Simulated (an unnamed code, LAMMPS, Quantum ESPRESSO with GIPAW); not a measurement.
# Separating shift and quadrupolar coupling in 27Al MQMAS of a model aluminophosphate glass

The model is an aluminophosphate glass of 41 atoms, P6Al4Ca5O26, relaxed by DFT; shifts by GIPAW (PBE, against aqueous Al3+), field gradients by PAW. The triple-quantum MAS spectrum is simulated at 18.8 T (208.7 MHz, spin 5/2), sheared, with both axes in ppm so that δ_F1 = δ_iso − (10/17) δ_QIS and the centre of gravity δ_F2 = δ_iso + δ_QIS.

```csv
ridge,atoms,δ_F1 (ppm),δ_F2 (ppm)
1,1,85.26,32.67
2,1,74.12,57.33
3,1,65.29,-4.24
4,1,45.89,19.95
```

**Question.** Find δ_iso and P_Q for each ridge.

δ_iso = (17 δ_F1 + 10 δ_F2) / 27 and δ_QIS = (17/27)(δ_F2 − δ_F1) = −6000 (P_Q/ν0)² ppm, with P_Q = |C_Q| (1 + η²/3)^½.

```csv
ridge,δ_iso (ppm),P_Q (MHz),surroundings in the model,mean bond (Å),bridge angle (°)
1,65.8,15.51,Al[4],1.779,139
2,67.9,8.76,Al[4],1.772,126
3,39.5,17.83,Al[4],1.810,138
4,36.3,10.89,Al[5],1.892,128
```

The last columns come from the model and can't be read from the spectrum alone. Sites with P_Q over about 8 MHz are hard to excite and would be weak in a measured spectrum. By surroundings the 27Al shifts are Al[4]: 39.5 to 67.9; Al[5]: 36.3 ppm. The shares of structural units belong to this one small cell, cooled at 50 K/ps, and are not those of a real glass; strain and the lack of motion tend to raise C_Q of tetrahedral and modifier sites. Non-bridging oxygen on aluminium is rare in real glasses unless modifiers are in large excess, and a fast quench makes more of it. In tests on four oxide crystals this set-up gave field gradients 4 to 9 % above those of a second PAW code at oxygen, and 6 % below at Al in corundum. The response used a single k-point, (¼, ¼, ¼). In tests on three oxide cells of about 25 atoms that left errors of 1 to 3.5 ppm on Si and Al, under 1 ppm on B, Li and H and 5 to 12 ppm on O (r.m.s., against a shifted 2×2×2 mesh); other nuclei were not tested. Spans missed by up to 10 ppm on Si and Al and by tens of ppm on O, so none are given for anions. The reference line of 27Al has a scatter of 4.0 ppm.

Measured cost of this study's runs, whether or not they are used above (PBE, Ca5Al4P6O26, 41 atoms), on shared hosts:

| program | run | k-mesh | cutoff | hardware | wall time |
| --- | --- | --- | --- | --- | --- |
| unnamed code | SCF and fields at the nuclei | 2×2×2 | 420 eV | 4 threads of Arm Neoverse V2 | 25 s |

Each time is that of one step. Some steps read the files of earlier runs, which need not all be listed here.

[Logs are printed without paths, hosts, clocks, repeated set-up lines and the standing remarks that a program may print on its own settings, such as how far it seeks lower states.]

[Hosts, paths, dates, database ids (printed as entryN), source tags and the programs' standing remarks are cut or masked in the printed files.]

[Where a shifted k mesh is named, it is that of the shielding runs; field gradients and relaxations by the unnamed code can have run on the unshifted mesh.]

[This study's Quantum ESPRESSO runs used a patched development version (8.0dev).]
